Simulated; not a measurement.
# Calculated records

```xyz
4
Lattice="4.780 0.000 0.000 -2.390 4.139 0.000 0.000 0.000 5.872" Properties=species:S:1:pos:R:3 pbc="T T T" subject="SbP (model cell, started as wurtzite): from the cell to its phonons" method="DFT PBE, scalar-relativistic, plane waves, PAW" program="unnamed code" settings_of_one_run="cutoff 420 eV, 10×10×6 k-mesh, 2×2×1 q-mesh, Methfessel-Paxton occupations, smearing width 0.15 eV" cost="4 runs, 5.1 min in all on 4 threads of Arm Neoverse V2, shared host (the runs of this entry)" notes="The structure was built from a prototype and need not be the compound’s stable phase. The program’s warnings: vibrations at or below zero. The q mesh is too sparse to interpolate, so only the solved wavevectors are given. Where the functional closes the gap at Γ, the partly filled states at that one point of a Γ-centred mesh soften the zone-centre modes by up to a few per cent. With no gap, or one that is small against the smearing, the frequencies hang on the k mesh and the smearing, most of all near Kohn anomalies. A semilocal functional can close a gap that the real compound would have, so the metallic treatment may be an artefact of the level. Spin-orbit coupling is left out, which can matter for the heavy elements here. The starting cell was built on a prototype and not taken from a measurement, so the phase need not exist. These are harmonic frequencies at zero temperature: anharmonic shifts, linewidths and thermal expansion are left out." space_group_after_relaxation_within_0p01_a="P6_3mc" volume_per_atom="29.0 Å³" electronic_character="no gap on this mesh" highest_optical_mode_at_the_zone_centre_no_lo_to_term="273 cm⁻¹" lowest_optical_zone_centre_mode="-46.2 cm⁻¹" lowest_mode_on_the_q_mesh_acoustic_modes_at_gamma_apart="-55.6 cm⁻¹" imaginary_modes_on_the_2x2x1_q_mesh="yes"
Sb    0.000    2.759   -0.194
Sb    2.390    1.380    2.742
P     0.000    2.759    2.396
P     2.390    1.380    5.332
```

[Logs are printed without paths, hosts, clocks, repeated set-up lines and the standing remarks that a program may print on its own settings, such as how far it seeks lower states.]

[Hosts, paths, dates, database ids (printed as entryN), source tags and the programs' standing remarks are cut or masked in the printed files.]
